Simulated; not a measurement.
# K2WBr6 (started from the K2PtCl6 type) (Fm-3m): Hubbard U and Hund's J by constrained RPA, part 2 of 2

How strongly is the local Coulomb interaction screened in K2WBr6 (started from the K2PtCl6 type) (Fm-3m)?

Non-magnetic PBE, then constrained RPA, plane waves, PAW.

So far: Set-up; PBE bands and orbital weights.

The structure was built from a prototype and need not be the compound's stable phase.

**3. Constrained RPA: W t2g, bands v1 to c2, 2×2×2 mesh, medium accuracy**

Constrained RPA screens the interaction with every transition except those inside the target bands, which a later many-body model would treat itself.

This step: constrained RPA on PBE, plane waves, PAW.

File input.yaml:

```yaml
crystal:
  lattice:
    - [0.0, 5.27123186, 5.27123186]
    - [5.27123186, 0.0, 5.27123186]
    - [5.27123186, 5.27123186, 0.0]
  atoms:
    - { symbol: K, position: [0.25, 0.25, 0.25] }
    - { symbol: K, position: [0.75, 0.75, 0.75] }
    - { symbol: W, position: [0.0, 0.0, 0.0] }
    - { symbol: Br, position: [0.2408207978, 0.2408207978, 0.7591792022] }
    - { symbol: Br, position: [0.7591792022, 0.7591792022, 0.2408207978] }
    - { symbol: Br, position: [0.2408207978, 0.7591792022, 0.2408207978] }
    - { symbol: Br, position: [0.7591792022, 0.2408207978, 0.7591792022] }
    - { symbol: Br, position: [0.7591792022, 0.2408207978, 0.2408207978] }
    - { symbol: Br, position: [0.2408207978, 0.7591792022, 0.7591792022] }
kpoints:
  mp_grid: { grid: [4, 4, 4] }
hamiltonian:
  xc: pbe
scf:
  occupations: { method: gaussian, width: 0.08 }
  n_extra_bands: 19
  max_iter: 150
  lower_state_search: "off"
output:
  crpa:
    kmesh: [2, 2, 2]
    target_bands: [v1, c2]
    projections: [{ species: W, l: d, shell: 5, orbitals: [dxz, dyz, dxy] }]
  local_orbitals:
    kmesh: [4, 4, 4]
    orbitals: [{ species: W, l: d, shell: 5, orbitals: [dxz, dyz, dxy] }]
    window: { bands: [v1, c2] }
    seedname: lo
```

Started as:

```console
> dft run input.yaml --threads 4 --pin off --max-ram 14745MiB --backend cpu --events-out ev --progress --plain --runs-dir out
```

Numbers of over 12 decimals in the logs are rounded to 6 here.

The program printed:

```text
[...]
Crystal: 9 atoms, lattice volume = 292.932 Å³
Basis set: ecut = 420 eV, 5769 PW (Γ)
Bands: 56, of which v1, the nominal top of the filled ones, is band 37 counted from 1 (36 counted from 0)
Symmetry: 48 space group operations
[...]
k-points: 8 of 64
[...]
SCF iter   1: F=—  HF=-30168.483896 eV  |F-HF|=—  |Δ(HF+E_count)|=         —  Δρ=4.93e-4  dr2=4.05e-4  ethr=1.77e-3  ⟨swp⟩=7.5  Hψ=2267  notcnv=0  defer=63
[...]
SCF iter   8: F=-30168.488218 eV  HF=-30168.488218 eV  |F-HF|=1.91e-9  |Δ(HF+E_count)|=   1.14e-8  Δρ=9.17e-7  dr2=3.32e-9  ethr=1.35e-10  ⟨swp⟩=13.9  Hψ=2151  notcnv=0
SCF 1 converged in 8 iterations: F = -30168.488218 eV  dr2 = 3.32e-9
[...]
NSCF: frozen V_eff on 11 k-points
[...]
cRPA screening: q 1/8
cRPA screening: q 2/8
cRPA screening: q 6/8 (q-point 4)
SCF converged after 8 iterations
Free energy (F): -30168.488218 eV
[...]
Internal energy: -30168.452209 eV  (E = F + TS)
E sigma→0 (E₀):  -30168.470213 eV
Entropy (-TS):   -0.036009 eV (-4.001 meV/atom)
Fermi energy:    4.672575 eV
[...]
--- Band table (eV; the first three rows and the last of 8) ---
  k-point 0: bands = [... 33 lower, 2.7291, 2.7291, 2.7291, 4.4818, 4.4818, 4.4818, 7.1005, 7.8102, ... 15 higher]
  k-point 1: bands = [... 33 lower, 2.5119, 2.5119, 2.6028, 4.5634, 4.6364, 4.6364, 7.5833, 7.5833, ... 15 higher]
  k-point 2: bands = [... 33 lower, 2.3367, 2.3367, 2.4099, 4.6066, 4.7583, 4.7583, 7.4268, 7.4268, ... 15 higher]
  k-point 7: bands = [... 33 lower, 1.9805, 2.3709, 2.3709, 4.7569, 4.7569, 5.0395, 6.8832, 7.5135, ... 15 higher]
--- cRPA (band scheme, projected local orbitals): target bands 37..39 (1-based), 3 Wannier function(s), 2×2×2 mesh, 78 bands' worth read of 83 solved, ecut_chi 136.0 eV, v(q+G=0) probe_charge, pair densities all_electron ---
  bands read: the sum over 78 bands ends inside a degenerate multiplet in 1 slot, whose members it reads at an even weight; the widest, k=0: bands 77 to 79 (counted from 1) at 2/3 each
  χ-basis size per q: N_G = 1034..1067
  window electrons = 2.0000, filled by tetrahedron_uncorrected; constrained ε̄⁻¹(q = 0, 0) head = 0.281999; min gauge Gram eig = 0.6985
  Kanamori averages over each shell's own Wannier functions (sites counted from 0, functions from 1):
    Site 2, 5D, 3 of 5 d orbitals (Wannier functions 1, 2, 3; wannier90's mr 2, 3, 5):
      screened: U = 3.0408 eV, U' = 2.4822 eV, J = 0.2403 eV
      screened, to within: U = 5.6e-3 eV, U' = 5.6e-3 eV, J = 3.8e-4 eV
      bare: V = 9.9399 eV, V' = 9.1524 eV, J = 0.3484 eV
  Hermiticity witness max|P − P†| over intra, direct and exchange elements: 8.88e-15 eV (screened), 3.18e-26 eV (bare)
  Reality witness max|Im| over intra, direct and exchange elements: 4.14e-17 eV (screened), 1.38e-16 eV (bare)
```

Run time: 31 s. Hardware: 4 threads of Arm Neoverse V1, shared host; peak memory 1.1 GiB; 2 min of CPU time.

Numbers from this step:

| Item | Value |
| --- | --- |
| U | 3.041 eV |
| U prime (inter-orbital) | 2.482 eV |
| J | 0.2403 eV |
| bare V | 9.940 eV |
| bare J | 0.3484 eV |
| stated bound on U | 0.005568 eV |
| U over bare V | 0.3059 |
| electrons in the window | 2.000 |
| head of the constrained inverse dielectric matrix | 0.2820 |
| least eigenvalue of the projection's overlap | 0.6985 |
| target functions | 3 |
| bands in the sums | 78 |
| r.m.s. miss of the model bands | 0.001454 eV |
| width of the target bands | 0.5912 eV |
| weight of the projected orbitals in the window | 0.7260 |

On the W t2g shell, screening brings the on-site interaction from 9.9 eV down to U = 3.04 eV.

Kanamori averages over each shell's functions. Crpa shells, by row:

```tsv
site	element	shell	orbitals	U (eV)	U' (eV)	J (eV)	bare V (eV)	bare V' (eV)	bare J (eV)	bound on U (eV)
3	W	5D	3	3.041	2.482	0.2403	9.94	9.152	0.3484	0.005568
```

Density-density elements U_iijj, eV. U matrix, by row:

```tsv
orbital	W3 dxz	W3 dyz	W3 dxy
W3 dxz	3.041	2.482	2.482
W3 dyz	2.482	3.041	2.482
W3 dxy	2.482	2.482	3.041
```

Exchange elements U_ijji, eV. J matrix, by row:

```tsv
orbital	W3 dxz	W3 dyz	W3 dxy
W3 dxz	-	0.24	0.24
W3 dyz	0.24	-	0.24
W3 dxy	0.24	0.24	-
```

Projected local orbitals of the target window. The electronic bands at the labelled points (eV, zero at the Fermi level; # counts the bands kept):

```tsv
point	#1	#2	#3
Γ	-0.19	-0.19	-0.19
halfway	-0.21	0.11	0.11
X	-0.22	0.37	0.37
halfway	-0.18	0.34	0.35
U	-0.08	0.28	0.30
jump to K	-0.08	0.28	0.30
halfway	-0.05	0.02	0.02
Γ	-0.19	-0.19	-0.19
halfway	-0.11	-0.04	-0.04
L	-0.07	0.09	0.09
halfway	0.03	0.08	0.23
W	0.08	0.08	0.37
halfway	-0.13	0.29	0.37
X	-0.22	0.37	0.37
```

The same for Kohn-Sham, solved directly:

```tsv
point	#1	#2	#3
Γ	-0.19	-0.19	-0.19
X	-0.22	0.37	0.37
U	-0.08	0.27	0.30
K	-0.08	0.27	0.30
Γ	-0.19	-0.19	-0.19
L	-0.07	0.09	0.09
W	0.08	0.08	0.37
X	-0.22	0.37	0.37
```

The first set of electronic bands as a text plot (rows in eV):

```
    0.4 |           ****                                 ********
    0.3 |         **    *
    0.3 |                **                             *     *
    0.3 |                **                            *
    0.3 |        *         *                                 *
    0.2 |                                             *
    0.2 |                  **                               *
    0.2 |       *                                    *
    0.2 |                   ***
    0.1 |                                           *      *
    0.1 |      *                                   *
    0.1 |                    ***                ***********
    0.1 |                                      *        *
    0.0 |                    ***              *       **   *
    0.0 |    **             *  **            *       *
    0.0 |                        *                  *
    0.0 |                  *    **          *      *
   -0.1 |   *                     **           ****         *
   -0.1 |                 *      *         * **              *
   -0.1 |                *        **      * *
   -0.1 |  *            *         ***      *
   -0.2 |                           **   **                   *
   -0.2 |****          *             ****
   -0.2 |    **********                                        **
         Γ           X  U|K            Γ         L        W     X
```

Onsite levels, by row:

```tsv
orbital	level less Fermi level (eV)
W3 dxz	0.0758
W3 dyz	0.0758
W3 dxy	0.0758
```

Largest distinct elements between sites. Hoppings, by row:

```tsv
from	to	cell	distance (Å)	t (eV)
W3 dyz	W3 dyz	1 0 0	7.455	-0.0722
W3 dxz	W3 dxy	0 1 -1	7.455	-0.0104
W3 dxz	W3 dxz	-1 1 1	10.54	0.0055
W3 dyz	W3 dyz	0 -2 2	14.91	-0.0047
W3 dxz	W3 dxz	-1 0 0	7.455	0.0023
W3 dxy	W3 dxz	-1 2 0	12.91	0.0011
W3 dxz	W3 dyz	-1 2 0	12.91	-3.00e-4
W3 dyz	W3 dxz	0 0 -2	14.91	2.00e-4
W3 dyz	W3 dyz	2 1 -1	16.67	1.00e-4
W3 dxz	W3 dxz	1 -1 1	10.54	1.00e-4
W3 dxy	W3 dxy	2 -2 -2	21.09	0
W3 dyz	W3 dyz	-3 1 1	18.26	0
```

**4. Constrained RPA: W t2g + anion p, bands v19 to c2, 2×2×2 mesh, medium accuracy**

Edit input.yaml of step 3 so:

```diff
@@ -27,8 +27,12 @@
     kmesh: [2, 2, 2]
-    target_bands: [v1, c2]
-    projections: [{ species: W, l: d, shell: 5, orbitals: [dxz, dyz, dxy] }]
+    target_bands: [v19, c2]
+    projections:
+      - { species: W, l: d, shell: 5, orbitals: [dxz, dyz, dxy] }
+      - { species: Br, l: p, shell: 4 }
   local_orbitals:
     kmesh: [4, 4, 4]
-    orbitals: [{ species: W, l: d, shell: 5, orbitals: [dxz, dyz, dxy] }]
-    window: { bands: [v1, c2] }
+    orbitals:
+      - { species: W, l: d, shell: 5, orbitals: [dxz, dyz, dxy] }
+      - { species: Br, l: p, shell: 4 }
+    window: { bands: [v19, c2] }
     seedname: lo
```

The program printed:

```text
[...]
Crystal: 9 atoms, lattice volume = 292.932 Å³
Basis set: ecut = 420 eV, 5769 PW (Γ)
Bands: 56, of which v1, the nominal top of the filled ones, is band 37 counted from 1 (36 counted from 0)
Symmetry: 48 space group operations
[...]
k-points: 8 of 64
[...]
SCF iter   1: F=—  HF=-30168.483896 eV  |F-HF|=—  |Δ(HF+E_count)|=         —  Δρ=4.93e-4  dr2=4.05e-4  ethr=1.77e-3  ⟨swp⟩=7.5  Hψ=2267  notcnv=0  defer=63
[...]
SCF iter   8: F=-30168.488218 eV  HF=-30168.488218 eV  |F-HF|=1.91e-9  |Δ(HF+E_count)|=   1.14e-8  Δρ=9.17e-7  dr2=3.32e-9  ethr=1.35e-10  ⟨swp⟩=13.9  Hψ=2151  notcnv=0
SCF 1 converged in 8 iterations: F = -30168.488218 eV  dr2 = 3.32e-9
[...]
cRPA screening: q 1/8
cRPA screening: q 2/8
cRPA screening: q 5/8 (q-point 4)
cRPA screening: q 8/8
SCF converged after 8 iterations
Free energy (F): -30168.488218 eV
[...]
Internal energy: -30168.452209 eV  (E = F + TS)
E sigma→0 (E₀):  -30168.470213 eV
Entropy (-TS):   -0.036009 eV (-4.001 meV/atom)
Fermi energy:    4.672575 eV
[...]
--- Band table (eV; the first three rows and the last of 8) ---
  k-point 0: bands = [... 33 lower, 2.7291, 2.7291, 2.7291, 4.4818, 4.4818, 4.4818, 7.1005, 7.8102, ... 15 higher]
  k-point 1: bands = [... 33 lower, 2.5119, 2.5119, 2.6028, 4.5634, 4.6364, 4.6364, 7.5833, 7.5833, ... 15 higher]
  k-point 2: bands = [... 33 lower, 2.3367, 2.3367, 2.4099, 4.6066, 4.7583, 4.7583, 7.4268, 7.4268, ... 15 higher]
  k-point 7: bands = [... 33 lower, 1.9805, 2.3709, 2.3709, 4.7569, 4.7569, 5.0395, 6.8832, 7.5135, ... 15 higher]
[...]
χ-basis size per q: N_G = 1034..1067
[...]
Each shell's averages of U are screened by what lies outside the whole window alone: parameters of one model of all the shells.
    Site 2, 5D, 3 of 5 d orbitals (Wannier functions 1, 2, 3; wannier90's mr 2, 3, 5):
      screened: U = 4.4943 eV, U' = 3.6939 eV, J = 0.3786 eV
      screened, to within: U = 5.7e-3 eV, U' = 5.7e-3 eV, J = 5.6e-4 eV
      bare: V = 12.6455 eV, V' = 11.5810 eV, J = 0.5172 eV
    Site 3, 4P, 3 of 3 p orbitals (Wannier functions 4, 5, 6; wannier90's mr 1, 2, 3):
      screened: U = 5.2881 eV, U' = 4.3314 eV, J = 0.4270 eV
      screened, to within: U = 7.1e-3 eV, U' = 7.1e-3 eV, J = 6.3e-4 eV
      bare: V = 12.0324 eV, V' = 10.5727 eV, J = 0.6465 eV
    Site 4, 4P, 3 of 3 p orbitals (Wannier functions 7, 8, 9; wannier90's mr 1, 2, 3):
      screened: U = 5.2881 eV, U' = 4.3314 eV, J = 0.4270 eV
      screened, to within: U = 7.1e-3 eV, U' = 7.1e-3 eV, J = 6.3e-4 eV
      bare: V = 12.0324 eV, V' = 10.5727 eV, J = 0.6465 eV
    Site 5, 4P, 3 of 3 p orbitals (Wannier functions 10, 11, 12; wannier90's mr 1, 2, 3):
      screened: U = 5.2881 eV, U' = 4.3314 eV, J = 0.4270 eV
      screened, to within: U = 7.1e-3 eV, U' = 7.1e-3 eV, J = 6.3e-4 eV
      bare: V = 12.0324 eV, V' = 10.5727 eV, J = 0.6465 eV
    Site 6, 4P, 3 of 3 p orbitals (Wannier functions 13, 14, 15; wannier90's mr 1, 2, 3):
      screened: U = 5.2881 eV, U' = 4.3314 eV, J = 0.4270 eV
      screened, to within: U = 7.1e-3 eV, U' = 7.1e-3 eV, J = 6.3e-4 eV
      bare: V = 12.0324 eV, V' = 10.5727 eV, J = 0.6465 eV
    Site 7, 4P, 3 of 3 p orbitals (Wannier functions 16, 17, 18; wannier90's mr 1, 2, 3):
      screened: U = 5.2881 eV, U' = 4.3314 eV, J = 0.4270 eV
      screened, to within: U = 7.1e-3 eV, U' = 7.1e-3 eV, J = 6.3e-4 eV
      bare: V = 12.0324 eV, V' = 10.5727 eV, J = 0.6465 eV
    Site 8, 4P, 3 of 3 p orbitals (Wannier functions 19, 20, 21; wannier90's mr 1, 2, 3):
      screened: U = 5.2881 eV, U' = 4.3314 eV, J = 0.4270 eV
      screened, to within: U = 7.1e-3 eV, U' = 7.1e-3 eV, J = 6.3e-4 eV
      bare: V = 12.0324 eV, V' = 10.5727 eV, J = 0.6465 eV
[...]
```

Elapsed: 2.8 min, on 4 threads; peak memory 1.8 GiB.

This step gave:

- U: 4.494 eV
- U prime (inter-orbital): 3.694 eV
- J: 0.3786 eV
- bare V: 12.65 eV
- bare J: 0.5172 eV
- stated bound on U: 0.005620 eV
- U over bare V: 0.3554
- electrons in the window: 38
- head of the constrained inverse dielectric matrix: 0.3487
- least eigenvalue of the projection's overlap: 0.5972
- target functions: 21
- bands in the sums: 78
- r.m.s. miss of the model bands: 2.19e-4 eV
- width of the target bands: 6.647 eV
- weight of the projected orbitals in the window: 0.9641

On the W t2g shell, screening brings the on-site interaction from 12.6 eV down to U = 4.49 eV.

Kanamori averages over each shell's functions. Crpa shells, by row:

```tsv
site	element	shell	orbitals	U (eV)	U' (eV)	J (eV)	bare V (eV)	bare V' (eV)	bare J (eV)	bound on U (eV)
3	W	5D	3	4.494	3.694	0.3786	12.65	11.58	0.5172	0.00562
4	Br	4P	3	5.288	4.331	0.427	12.03	10.57	0.6465	0.007025
5	Br	4P	3	5.288	4.331	0.427	12.03	10.57	0.6465	0.007025
6	Br	4P	3	5.288	4.331	0.427	12.03	10.57	0.6465	0.007025
7	Br	4P	3	5.288	4.331	0.427	12.03	10.57	0.6465	0.007025
8	Br	4P	3	5.288	4.331	0.427	12.03	10.57	0.6465	0.007025
9	Br	4P	3	5.288	4.331	0.427	12.03	10.57	0.6465	0.007025
```

Projected local orbitals of the target window. The electronic bands at the labelled points (eV, zero at the Fermi level; # counts the bands kept):

```tsv
point	#16	#17	#18	#19	#20	#21
Γ	-1.94	-1.94	-1.94	-0.19	-0.19	-0.19
halfway	-2.32	-2.32	-1.95	-0.21	0.11	0.11
X	-2.48	-2.48	-1.96	-0.22	0.37	0.37
halfway	-2.60	-2.47	-2.01	-0.18	0.34	0.35
U	-2.57	-2.44	-2.13	-0.08	0.27	0.30
jump to K	-2.57	-2.44	-2.13	-0.08	0.27	0.30
halfway	-2.27	-2.23	-2.11	-0.04	0.01	0.02
Γ	-1.94	-1.94	-1.94	-0.19	-0.19	-0.19
halfway	-2.16	-2.16	-2.07	-0.11	-0.04	-0.04
L	-2.34	-2.34	-2.26	-0.07	0.09	0.09
halfway	-2.44	-2.34	-2.29	0.03	0.08	0.23
W	-2.69	-2.30	-2.30	0.08	0.08	0.37
halfway	-2.60	-2.57	-2.05	-0.13	0.29	0.37
X	-2.48	-2.48	-1.96	-0.22	0.37	0.37
```

The same for Kohn-Sham, solved directly:

```tsv
point	#16	#17	#18	#19	#20	#21
Γ	-1.94	-1.94	-1.94	-0.19	-0.19	-0.19
X	-2.48	-2.48	-1.96	-0.22	0.37	0.37
U	-2.57	-2.44	-2.13	-0.08	0.27	0.30
K	-2.57	-2.44	-2.13	-0.08	0.27	0.30
Γ	-1.94	-1.94	-1.94	-0.19	-0.19	-0.19
L	-2.34	-2.34	-2.26	-0.07	0.09	0.09
W	-2.69	-2.30	-2.30	0.08	0.08	0.37
X	-2.48	-2.48	-1.96	-0.22	0.37	0.37
```

Onsite levels, by row:

```tsv
orbital	level less Fermi level (eV)
W3 dxz	-1.076
W3 dyz	-1.076
W3 dxy	-1.076
Br4 pz	-4.363
Br4 px	-3.06
Br4 py	-3.06
Br5 pz	-4.363
Br5 px	-3.06
Br5 py	-3.06
Br6 pz	-3.06
Br6 px	-3.06
Br6 py	-4.363
Br7 pz	-3.06
Br7 px	-3.06
Br7 py	-4.363
Br8 pz	-3.06
Br8 px	-4.363
Br8 py	-3.06
Br9 pz	-3.06
Br9 px	-4.363
Br9 py	-3.06
```

Largest distinct elements between sites. Hoppings, by row:

```tsv
from	to	cell	distance (Å)	t (eV)
Br4 py	W3 dyz	0 0 1	2.539	-0.9914
Br5 pz	Br4 pz	1 1 -1	5.078	0.7682
Br5 py	Br7 pz	0 1 -1	3.59	-0.2581
Br7 py	Br4 py	1 0 0	3.59	0.2482
Br9 py	Br6 px	0 0 0	3.864	0.2257
Br4 pz	Br9 px	0 -1 0	3.59	0.1633
Br6 py	Br9 px	0 0 0	3.864	0.1495
Br9 pz	Br8 pz	-1 1 1	5.078	-0.1433
Br4 pz	Br9 pz	0 0 0	3.864	0.1346
Br8 pz	Br6 pz	1 -1 0	3.59	-0.0958
Br4 px	Br6 px	0 0 0	3.864	-0.0579
Br8 py	Br9 py	1 -1 0	5.275	0.0401
```

**5. The windows together**

Times are wall times on 4 threads of Arm Neoverse V1, shared host, good to a factor of about two.

```tsv
target	bands	functions	width (eV)	bare V (eV)	U (eV)	U′ (eV)	J (eV)	U/V	time
W t2g	v1–c2	3	0.59	9.94	3.04	2.48	0.24	0.31	31 s
W t2g + anion p	v19–c2	21	6.65	12.65	4.49	3.69	0.38	0.36	2.8 min
```

**6. Summary of results**

| Item | Value |
| --- | --- |
| W t2g | U 3.04 eV, U′ 2.48 eV, J 0.24 eV, bare V 9.9 eV |
| W t2g + anion p | U 4.49 eV, U′ 3.69 eV, J 0.38 eV, bare V 12.6 eV |
| method | constrained RPA on non-magnetic PBE, 2×2×2 mesh, static; search for lower states off |

In words: For W t2g, screening cuts the on-site interaction from 9.94 eV to 3.04 eV. U − 2J differs from U′ by +0.08 eV, so the Kanamori relation holds well. U is 5.1 times the width of the target bands. With the window W t2g + anion p U becomes 4.49 eV and the bare V 12.65 eV, so U/V goes from 0.31 to 0.36. The parent state is non-magnetic and the interaction static (zero frequency); U depends on the window and the orbitals, so it belongs to this model alone. The bands cross the Fermi level under this constraint, which need not be the crystal's state: magnetic order, correlation or a lattice distortion may open a gap. Spin-orbit coupling, which is strong for atoms this heavy, is left out. A window that holds the anion p bands defines a model with explicit ligands; its U belongs to that model and is not the U of DFT+U. Coarse meshes can leave U off its limit, most where the target bands are metallic.

[Paths, hosts, dates, memory and timing lines, banners, echoed tables and standing remarks are left out of the program output.]

[Logs are printed without paths, hosts, clocks, repeated set-up lines and the standing remarks that a program may print on its own settings, such as how far it seeks lower states.]

[Runs of the session that timed out or met a known fault of the program may be left out.]

[Hosts, paths, dates, database ids (printed as entryN), source tags and the programs' standing remarks are cut or masked in the printed files.]
